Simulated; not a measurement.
# The puckered SnS bilayer (AB) under a gate, part 2 of 3

How does the puckered SnS bilayer (AB) take up charge from its gate?

Plane-wave DFT, PBE-D3(BJ), built-in PAW.

So far. Step 2 (Relaxation): The lattice constant a goes from 4.300 to 4.178 Å.

**3. Gated layer, added electrons 0, start network**

The slab is cut off from its images along the normal. A charged sheet stands for each gate, the layer takes the opposite charge, and a barrier ahead of the sheet keeps electrons from leaking to it. The uncharged case sets the zero; a dense mesh is needed because few carriers fill a small part of the zone.

The cell differs from the one that the last finished run ended in (c 47.575 → 46.838 Å).

Contents of input.yaml:

```yaml
crystal:
  lattice:
    - [4.1783799759, 0.0, 0.0]
    - [0.0, 4.0418279635, 0.0]
    - [0.0, 0.0, 46.8380201979]
  atoms:
    - { symbol: Sn, position: [0.0292679024, 0.0, 0.4088558807] }
    - { symbol: S, position: [0.4669854478, 0.5, 0.4156443621] }
    - { symbol: S, position: [0.9677864344, 0.0, 0.4639570223] }
    - { symbol: Sn, position: [0.5359602155, 0.5, 0.4708309257] }
    - { symbol: Sn, position: [0.0359602155, 0.5, 0.5291690743] }
    - { symbol: S, position: [0.4677864344, 0.0, 0.5360429777] }
    - { symbol: S, position: [0.9669854478, 0.5, 0.5843556379] }
    - { symbol: Sn, position: [0.5292679024, 0.0, 0.5911441193] }
  periodic: [true, true, false]
  symmetry: { detect: true }
kpoints:
  mp_grid: { grid: [34, 36, 1] }
  band_path:
    path:
      - [0, 0, 0]
      - [0.5, 0, 0]
      - [0.5, 0.5, 0]
      - [0, 0, 0]
      - [0, 0.5, 0]
      - [0.5, 0.5, 0]
    npoints: 16
hamiltonian:
  xc: pbe
  dispersion: d3bj
scf:
  occupations: { method: fermi_dirac, width: 0.02585 }
  convergence: { dr2_threshold: 1.0e-10 }
output:
  forces: true
  eigenvalues: true
  dos: { projected: true, e_range: [-3, 3], de: 0.01 }
  write_potential: true
  write_density: true
  volumetric_format: npy
  elf: true
external_charges:
  - { charge: 0, barrier: 10, axis: 3, height: 31.188, sigma: 0.25 }
```

Launch:

```console
$ dft run input.yaml --threads 4 --pin off --max-ram 16384MiB --backend cpu --events-out ev --progress --plain --runs-dir out
```

Numbers of over 12 decimals in the logs are rounded to 6 here.

What it wrote:

```text
[...]
Crystal: 8 atoms, lattice volume = 791.014 Å³
Basis set: ecut = 420 eV, 15437 PW (Γ), exchange–correlation on 60×60×640 points (8 copies of the dense FFT grid, shifted against one another)
Bands: 48, of which v1, the nominal top of the filled ones, is band 40 counted from 1 (39 counted from 0)
Symmetry: 2 space group operations
k-points: 342 of 1224 (time reversal used)
[...]
SCF iter   1: F=—  HF=-27710.735531 eV  |F-HF|=—  |Δ(HF+E_count)|=         —  Δρ=8.28e-4  dr2=1.10e-2  ethr=1.77e-3  ⟨swp⟩=16.2  Hψ=115401  notcnv=0  defer=67
[...]
SCF iter  14: F=-27710.737022 eV  HF=-27710.737022 eV  |F-HF|=7.28e-12  |Δ(HF+E_count)|=  1.86e-10  Δρ=2.95e-8  dr2=2.03e-11  ethr=1.00e-12  ⟨swp⟩=8.6  Hψ=102101  notcnv=0
SCF 1 converged in 14 iterations: F = -27710.737022 eV  dr2 = 2.03e-11
[...]
NSCF: frozen V_eff on 81 k-points
WARN: The output density's exchange-correlation potential varies sharply where the density is thin. Do not read a vacuum level from v_tot or v_xc, or from such a field of the output density. On a cell that repeats whose density bears no net charge and no dipole along the vacuum's axis use v_es (v_loc + v_h of the components); under efield.dipole_correction with no amplitude use v_es + v_field, which holds any externa [...]
SCF converged after 14 iterations
Free energy (F): -27710.737022 eV
[...]
Internal energy: -27710.737022 eV  (E = F + TS)
E sigma→0 (E₀):  -27710.737022 eV
Fermi energy:    -3.844087 eV
[...]
--- Forces (eV/Å), atoms and charges each counted from 1 ---
  atom   1  Sn    -0.00026421    -0.00000000    -0.00112020
  atom   2  S     -0.00017609     0.00000000    -0.00024393
  atom   3  S      0.00191099     0.00000000     0.00117422
  atom   4  Sn    -0.00154733    -0.00000000     0.00176004
  atom   5  Sn    -0.00103990    -0.00000000    -0.00326269
  atom   6  S      0.00218973     0.00000000    -0.00053386
  atom   7  S      0.00057271     0.00000000     0.00224291
  atom   8  Sn    -0.00164545    -0.00000000    -0.01640236
  external charge   1     0.00000000     0.00000000     0.01638530
  max |Σ_I F_I| component, the external charges' with the atoms': 5.59e-7 eV/Å
--- Band table (eV; the first three rows and the last of 342) ---
  k-point 0: bands = [... 36 lower, -6.3090, -6.2997, -4.7875, -4.7373, -3.2506, -1.7307, -1.2360, -1.0241, ... 4 higher]
  k-point 1: bands = [... 36 lower, -6.3036, -6.2628, -4.7890, -4.7432, -3.2443, -1.7268, -1.2240, -1.0106, ... 4 higher]
  k-point 2: bands = [... 36 lower, -6.2841, -6.1820, -4.7938, -4.7615, -3.2254, -1.7157, -1.1925, -0.9745, ... 4 higher]
  k-point 341: bands = [... 36 lower, -6.2107, -6.2093, -6.1142, -6.1124, -1.3883, -1.3882, -1.0728, -1.0630, ... 4 higher]
```

Run time: 13 min. Hardware: 4 threads of Arm Neoverse V1, shared host; peak memory 7.1 GiB.

Numbers from this step:

```yaml
gap_on_the_k_mesh: 1.166 eV
gap_along_the_path: 1.165 eV
smallest_direct_gap_along_the_path: 1.181 eV
gap_the_smaller_of_path_and_mesh: 1.165 eV
potential_beyond_the_upper_barrier_and_gate_less_the_barrier_from_the_fermi_level: 3.818 eV
```

Running mean over a fixed 2.8 Å (it still follows the layers) of the planar mean; beyond a gate it holds the 10 eV model barrier. The electron's electrostatic potential energy less the Fermi level by z:

z (Å), electron's electrostatic potential energy less the Fermi level (eV) and a bar from the least value:
```
        4        3.9 #############
        5        3.9 #############
        6        3.9 #############
        7        3.9 #############
        8        3.9 #############
        9        3.9 #############
       10        3.9 #############
       11        3.9 #############
       12        3.9 #############
       13        3.9 #############
       14        3.9 #############
       15        3.9 #############
       16        3.8 #############
       17        3.2 ############
       18        0.4 #######
       19       -2.5 ##
       20       -3.2 #
       21       -3.5 
       22       -2.8 ##
       23       -1.8 ###
       24       -2.1 ###
       25       -2.8 ##
       26       -3.7 
       27       -3.0 #
       28       -2.3 ##
       29        1.0 ########
       30        4.2 ##############
       31        8.1 ####################
       32       11.7 ##########################
       33       13.8 ##############################
       34       13.8 ##############################
       35       13.8 ##############################
       36       13.8 ##############################
       37       13.8 ##############################
       38       13.8 ##############################
       39       13.8 ##############################
       40       13.8 ##############################
       41       13.8 ##############################
       42       13.8 ##############################
       43       13.8 ##############################
```

The density of states has structure finer than the step of the table below, so its rows give means over 0.2 eV, whole bins alone (the curve runs from -3 to 2.26 eV). Peaks (eV: height): -2.82: 7.32, -2.41: 10.2, -1.41: 7.51, -1.20: 6.64, -1.09: 14.3, 1.50: 6.13, 2.13: 7.24.

Density of states against energy, zero at the Fermi level of the run, which the smearing sets inside the gap; means over each step:

energy (eV), density of states (states/eV a cell) and a bar:
```
     -2.8        6.5 ######################
     -2.6        8.9 ##############################
     -2.4        8.2 ############################
     -2.2        4.8 ################
     -2.0        3.3 ###########
     -1.8        3.0 ##########
     -1.6        4.4 ###############
     -1.4        5.8 ####################
     -1.2        5.9 ####################
     -1.0        8.6 #############################
     -0.8        1.1 ####
     -0.6        0.3 #
     -0.4        0.0 
     -0.2        0.0 
      0.0        0.0 
      0.2        0.0 
      0.4        0.0 
      0.6        0.4 #
      0.8        1.3 #####
      1.0        3.8 #############
      1.2        5.1 #################
      1.4        5.0 #################
      1.6        3.9 #############
      1.8        4.1 ##############
      2.0        4.5 ###############
```

Projected DOS per atom over height of the atomic layer and energy from the Fermi level. Layers: SnS SnS SnS SnS from below.

Values in states/eV, 22 rows by 4 columns, each cell a mean:
```
0.74 0.53 0.53 0.72
0.58 0.42 0.42 0.58
0.48 0.43 0.43 0.47
0.52 0.66 0.65 0.52
0.60 0.64 0.64 0.59
0.32 0.33 0.33 0.31
0.11 0.12 0.12 0.10
0.00 0.00 0.00 0.00
0.00 0.00 0.00 0.00
0.00 0.00 0.00 0.00
0.00 0.00 0.00 0.00
0.00 0.01 0.01 0.00
0.08 0.14 0.14 0.08
0.92 0.86 0.86 0.91
0.90 0.54 0.54 0.90
0.64 0.78 0.79 0.64
0.41 0.43 0.43 0.41
0.40 0.37 0.37 0.40
0.62 0.52 0.51 0.61
1.04 0.98 0.98 1.04
0.95 1.08 1.08 0.95
0.82 0.79 0.79 0.82
```
Columns: height of the atomic layer (Å) from 19.3 to 27.5 (not evenly spaced); rows upwards: energy from the Fermi level (eV) from -2.98 to 2.22.

Electronic bands along the path, in eV, zero at the Fermi level of the run, which the smearing sets inside the gap:

| point | band 37 | band 38 | band 39 | band 40 | band 41 | band 42 | band 43 | band 44 |
| --- | --- | --- | --- | --- | --- | --- | --- | --- |
| Γ | -2.46 | -2.46 | -0.94 | -0.89 | 0.59 | 2.11 | 2.61 | 2.82 |
| halfway | -1.57 | -1.45 | -1.10 | -0.94 | 1.10 | 1.18 | 2.11 | 2.30 |
| X | -1.26 | -1.26 | -0.83 | -0.83 | 1.05 | 1.05 | 1.46 | 1.46 |
| halfway | -2.29 | -2.29 | -1.71 | -1.71 | 1.60 | 1.60 | 2.67 | 2.67 |
| S | -2.37 | -2.37 | -2.27 | -2.27 | 2.46 | 2.46 | 2.77 | 2.78 |
| halfway | -1.91 | -1.83 | -1.05 | -1.01 | 1.11 | 1.50 | 2.04 | 2.20 |
| Γ | -2.46 | -2.46 | -0.94 | -0.89 | 0.59 | 2.11 | 2.61 | 2.82 |
| halfway | -1.45 | -1.42 | -1.38 | -1.10 | 1.13 | 1.51 | 1.84 | 2.07 |
| Y | -1.51 | -1.15 | -1.10 | -0.63 | 0.98 | 1.14 | 1.17 | 1.19 |
| halfway | -2.25 | -2.06 | -1.94 | -1.91 | 1.52 | 1.73 | 2.41 | 2.55 |
| S | -2.37 | -2.37 | -2.27 | -2.27 | 2.46 | 2.46 | 2.77 | 2.78 |

Electrostatic potential energy in the ca plane at fractional y = 0.000, with atoms of Sn and S within 0.2 Å of it. With pseudopotentials it is smooth inside the atoms' cores, unlike the true potential.

Ten even steps from '0' (-37 eV) to '9' (0 eV), each cell a mean:
```
99999999999999999985599548600006999999999999
99999999999999999997544478830027999999999998
99999999999999999999877789986679999999899986
99999999999999999999999999999999999974358864
99999999999999999999999999999999999830005855
99999999999999999999999999999999999710104755
99999999999999999999988999999999999820005874
99999999999999999998766789999999999973248987
99999999999999999987444468987789999998889998
99999999999999999985699648841148999999999999
99999999999999999984799847600006999999999999
```
Columns run along c (16.0 Å, from fractional 0.24 to 0.58 of the cell; values clipped at the 3rd and 97th percentile), rows up along a (4.2 Å). Atoms in or near the plane, at fractional coordinates: Sn at (0.41, 0.03), S at (0.46, 0.97), S at (0.54, 0.47).

ELF in the ca plane at fractional y = 0.000, with atoms of Sn and S within 0.2 Å of it. It is the smooth field of the valence electrons, not physical close to the nuclei.

Ten even steps from '0' (0.00) to '9' (0.88), each cell a mean:
```
00000000000001479985300235982179720000000000
00000000000000257986433325897798510013321001
00000000000000013566543212688986200368874212
00000000000000000122221100246652002799998423
00000000000000000000000000012210005997589632
00000000000000000000000000000000015993069732
00000000000000000011111100001110004895379733
00000000000000002344332211245542002689888522
00000000000000135775432322589997200367875211
00000000000001368975200224898999510023431000
00000000000002479975100125983389720000100000
```
Columns run along c (16.0 Å, from fractional 0.24 to 0.58 of the cell), rows up along a (4.2 Å). Atoms in or near the plane, at fractional coordinates: Sn at (0.41, 0.03), S at (0.46, 0.97), S at (0.54, 0.47).

Valence density in the ca plane at fractional y = 0.000, with atoms of Sn and S within 0.2 Å of it. It is the smooth field of the valence electrons, not physical close to the nuclei.

Ten steps, logarithmic in the rise over the least value, from '0' (0 e/Å³) to '9' (13 e/Å³), each cell a mean:
```
00000000000000000013688632443343200000000000
00000000000000000012355322344443100001110001
00000000000000000001222111233332100112221112
00000000000000000000011000112211001234432224
00000000000000000000000000001100001244444336
00000000000000000000000000000000001344244336
00000000000000000000011100000000001244444224
00000000000000000001222211111111001234443212
00000000000000000012455421223321000122321111
00000000000000000013688632344443100011110000
00000000000000000024799743344343200000000000
```
Columns run along c (16.0 Å, from fractional 0.24 to 0.58 of the cell), rows up along a (4.2 Å). Atoms in or near the plane, at fractional coordinates: Sn at (0.41, 0.03), S at (0.46, 0.97), S at (0.54, 0.47).

The gap, the smaller of path and mesh, is 1.165 eV.

**4. Gated layer, added electrons 1×10¹³ per cm², start atoms**

input.yaml, the sections that differ from step 3:

```yaml
total_charge: -0.016888
kpoints:
  mp_grid: { grid: [34, 36, 1] }
output:
  forces: true
  eigenvalues: true
  write_potential: true
  write_density: true
  volumetric_format: npy
external_charges:
  - { charge: 0, barrier: 10, axis: 3, height: 31.188, sigma: 0.25 }
  - { charge: 0.016888, axis: 3, height: 32.688, sigma: 0.5 }
# crystal, hamiltonian, scf: as in step 3
```

What it wrote:

```text
[...]
Crystal: 8 atoms, lattice volume = 791.014 Å³
Basis set: ecut = 420 eV, 15437 PW (Γ), exchange–correlation on 60×60×640 points (8 copies of the dense FFT grid, shifted against one another)
Bands: 49, of which v1, the nominal top of the filled ones, is band 40 counted from 1 (39 counted from 0)
Symmetry: 2 space group operations
k-points: 342 of 1224 (time reversal used)
[...]
SCF iter   1: F=—  HF=-27712.327898 eV  |F-HF|=—  |Δ(HF+E_count)|=         —  Δρ=1.81e-2  dr2=5.60e0  ethr=3.10e-3  ⟨swp⟩=17.5  Hψ=119587  notcnv=0  defer=2
[...]
SCF iter  14: F=-27710.786670 eV  HF=-27710.786670 eV  |F-HF|=3.53e-10  |Δ(HF+E_count)|=   1.55e-9  Δρ=6.04e-8  dr2=2.97e-11  ethr=1.00e-12  ⟨swp⟩=27.5  Hψ=151900  notcnv=0
SCF 1 converged in 14 iterations: F = -27710.786670 eV  dr2 = 2.97e-11
[...]
SCF converged after 14 iterations
Free energy (F): -27710.786670 eV
[...]
Internal energy: -27710.785663 eV  (E = F + TS)
E sigma→0 (E₀):  -27710.786167 eV
Entropy (-TS):   -0.001006 eV (-0.126 meV/atom)
Fermi energy:    -2.935156 eV
[...]
--- Forces (eV/Å), atoms and charges each counted from 1 ---
  atom   1  Sn    -0.00068089    -0.00000000    -0.01798716
  atom   2  S      0.00017221     0.00000000     0.00612917
  atom   3  S      0.00070188     0.00000000     0.01642190
  atom   4  Sn    -0.00257993    -0.00000000    -0.00658359
  atom   5  Sn    -0.00182285    -0.00000000    -0.04233854
  atom   6  S      0.00830475     0.00000000     0.03063648
  atom   7  S     -0.00680521     0.00000000     0.04250399
  atom   8  Sn     0.00271043    -0.00000000    -0.04602207
  external charge   1     0.00000000     0.00000000     0.01876684
  external charge   2     0.00000000     0.00000000    -0.00152692
  max |Σ_I F_I| component, the external charges' with the atoms': 3.92e-7 eV/Å
--- Band table (eV; the first three rows and the last of 342) ---
  k-point 0: bands = [... 36 lower, -5.9830, -5.9755, -4.4738, -4.4093, -2.9425, -1.4348, -0.9117, -0.7035, ... 5 higher]
  k-point 1: bands = [... 36 lower, -5.9802, -5.9379, -4.4759, -4.4147, -2.9362, -1.4309, -0.8996, -0.6902, ... 5 higher]
  k-point 2: bands = [... 36 lower, -5.9618, -5.8579, -4.4828, -4.4309, -2.9172, -1.4193, -0.8679, -0.6548, ... 5 higher]
  k-point 341: bands = [... 36 lower, -5.9131, -5.8688, -5.8087, -5.7750, -1.0748, -1.0568, -0.7839, -0.7324, ... 5 higher]
```

Wall time 12 min (4 threads); peak memory 7.2 GiB.

This step gave:

- energy at zero smearing: -27710.7862 eV
- potential beyond the upper barrier and gate, less the barrier, from the Fermi level: 2.549 eV

Against the uncharged case this takes +1.27 V.

**5. Gated layer, added electrons 3×10¹³ per cm², start atoms**

input.yaml, as its differences from that of step 4:

```diff
@@ -16,3 +16,3 @@
   symmetry: { detect: true }
-total_charge: -0.016888
+total_charge: -0.050665
 kpoints:
@@ -33,2 +33,2 @@
   - { charge: 0, barrier: 10, axis: 3, height: 31.188, sigma: 0.25 }
-  - { charge: 0.016888, axis: 3, height: 32.688, sigma: 0.5 }
+  - { charge: 0.050665, axis: 3, height: 32.688, sigma: 0.5 }
```

What it wrote:

```text
[...]
Crystal: 8 atoms, lattice volume = 791.014 Å³
Basis set: ecut = 420 eV, 15437 PW (Γ), exchange–correlation on 60×60×640 points (8 copies of the dense FFT grid, shifted against one another)
Bands: 49, of which v1, the nominal top of the filled ones, is band 40 counted from 1 (39 counted from 0)
Symmetry: 2 space group operations
k-points: 342 of 1224 (time reversal used)
[...]
--- Band table (eV; the first three rows and the last of 342) ---
  k-point 0: bands = [... 36 lower, -5.3304, -5.3298, -3.8714, -3.7489, -2.3431, -0.8578, -0.2786, -0.0694, ... 5 higher]
  k-point 1: bands = [... 36 lower, -5.3372, -5.2885, -3.8743, -3.7536, -2.3367, -0.8537, -0.2662, -0.0568, ... 5 higher]
  k-point 2: bands = [... 36 lower, -5.3244, -5.2111, -3.8837, -3.7673, -2.3173, -0.8416, -0.2336, -0.0234, ... 5 higher]
  k-point 341: bands = [... 36 lower, -5.3235, -5.2045, -5.2020, -5.1136, -0.4579, -0.4062, -0.2337, -0.0664, ... 5 higher]
[key lines of the parts left out:]
SCF converged after 13 iterations
Free energy (F): -27710.853057 eV
Fermi energy:    -2.276182 eV
```

Run time: 12 min. Hardware: 4 threads; peak memory 7.2 GiB; 47 min of CPU time.

Against the uncharged case this takes +2.63 V.

**6. Gated layer, added electrons 6×10¹³ per cm², start atoms**

input.yaml, as its differences from that of step 5:

```diff
@@ -16,3 +16,3 @@
   symmetry: { detect: true }
-total_charge: -0.050665
+total_charge: -0.10133
 kpoints:
@@ -33,2 +33,2 @@
   - { charge: 0, barrier: 10, axis: 3, height: 31.188, sigma: 0.25 }
-  - { charge: 0.050665, axis: 3, height: 32.688, sigma: 0.5 }
+  - { charge: 0.10133, axis: 3, height: 32.688, sigma: 0.5 }
```

What it wrote:

```text
[...]
Crystal: 8 atoms, lattice volume = 791.014 Å³
Basis set: ecut = 420 eV, 15437 PW (Γ), exchange–correlation on 60×60×640 points (8 copies of the dense FFT grid, shifted against one another)
Bands: 49, of which v1, the nominal top of the filled ones, is band 40 counted from 1 (39 counted from 0)
Symmetry: 2 space group operations
k-points: 342 of 1224 (time reversal used)
[...]
--- Band table (eV; the first three rows and the last of 342) ---
  k-point 0: bands = [... 36 lower, -4.3864, -4.3771, -2.9934, -2.7910, -1.4898, -0.0336, 0.6348, 0.8564, ... 5 higher]
  k-point 1: bands = [... 36 lower, -4.3942, -4.3396, -2.9967, -2.7954, -1.4831, -0.0292, 0.6477, 0.8679, ... 5 higher]
  k-point 2: bands = [... 36 lower, -4.3877, -4.2648, -3.0070, -2.8083, -1.4631, -0.0164, 0.6818, 0.8975, ... 5 higher]
  k-point 341: bands = [... 36 lower, -4.4559, -4.3187, -4.2420, -4.1595, 0.4397, 0.5345, 0.5703, 0.8914, ... 5 higher]
[key lines of the parts left out:]
SCF converged after 14 iterations
Free energy (F): -27710.875697 eV
Fermi energy:    -1.346743 eV
```

The job ended after 12 min (4 threads; peak memory 7.2 GiB).

Against the uncharged case this takes +4.55 V.

**7. Gated layer, added electrons 10×10¹³ per cm², start atoms**

input.yaml, as its differences from that of step 6:

```diff
@@ -16,3 +16,3 @@
   symmetry: { detect: true }
-total_charge: -0.10133
+total_charge: -0.168883
 kpoints:
@@ -33,2 +33,2 @@
   - { charge: 0, barrier: 10, axis: 3, height: 31.188, sigma: 0.25 }
-  - { charge: 0.10133, axis: 3, height: 32.688, sigma: 0.5 }
+  - { charge: 0.168883, axis: 3, height: 32.688, sigma: 0.5 }
```

What it wrote:

```text
[...]
Crystal: 8 atoms, lattice volume = 791.014 Å³
Basis set: ecut = 420 eV, 15437 PW (Γ), exchange–correlation on 60×60×640 points (8 copies of the dense FFT grid, shifted against one another)
Bands: 49, of which v1, the nominal top of the filled ones, is band 40 counted from 1 (39 counted from 0)
Symmetry: 2 space group operations
k-points: 342 of 1224 (time reversal used)
[...]
--- Band table (eV; the first three rows and the last of 342) ---
  k-point 0: bands = [... 36 lower, -3.2134, -3.1996, -1.8823, -1.6111, -0.4599, 0.9650, 1.7725, 2.0108, ... 5 higher]
  k-point 1: bands = [... 36 lower, -3.2211, -3.1642, -1.8858, -1.6153, -0.4529, 0.9696, 1.7855, 2.0212, ... 5 higher]
  k-point 2: bands = [... 36 lower, -3.2169, -3.0911, -1.8965, -1.6280, -0.4318, 0.9832, 1.8206, 2.0466, ... 5 higher]
  k-point 341: bands = [... 36 lower, -3.3538, -3.2004, -3.0611, -2.9828, 1.5605, 1.5847, 1.6990, 2.0689, ... 5 higher]
[key lines of the parts left out:]
SCF converged after 14 iterations
Free energy (F): -27710.773043 eV
Fermi energy:    -0.210689 eV
```

Elapsed: 12 min, on 4 threads; peak memory 7.2 GiB; 47 min of CPU time.

Against the uncharged case this takes +6.89 V.

(Part 2 of 3 ends here.)

[Logs are printed without paths, hosts, clocks, repeated set-up lines and the standing remarks that a program may print on its own settings, such as how far it seeks lower states.]

[Hosts, paths, dates, database ids (printed as entryN), source tags and the programs' standing remarks are cut or masked in the printed files.]

[Maps of the electrostatic potential energy from the program leave out the sawtooth potential of an applied field or a dipole correction, so their vacuum need not be flat; planar profiles and work functions include it.]

[The density of states shown here was stored with 400 of the rows of the run's finer table, so its peaks can read low, often by over a quarter, or be missed, and its means over a window can be off by a tenth or more.]
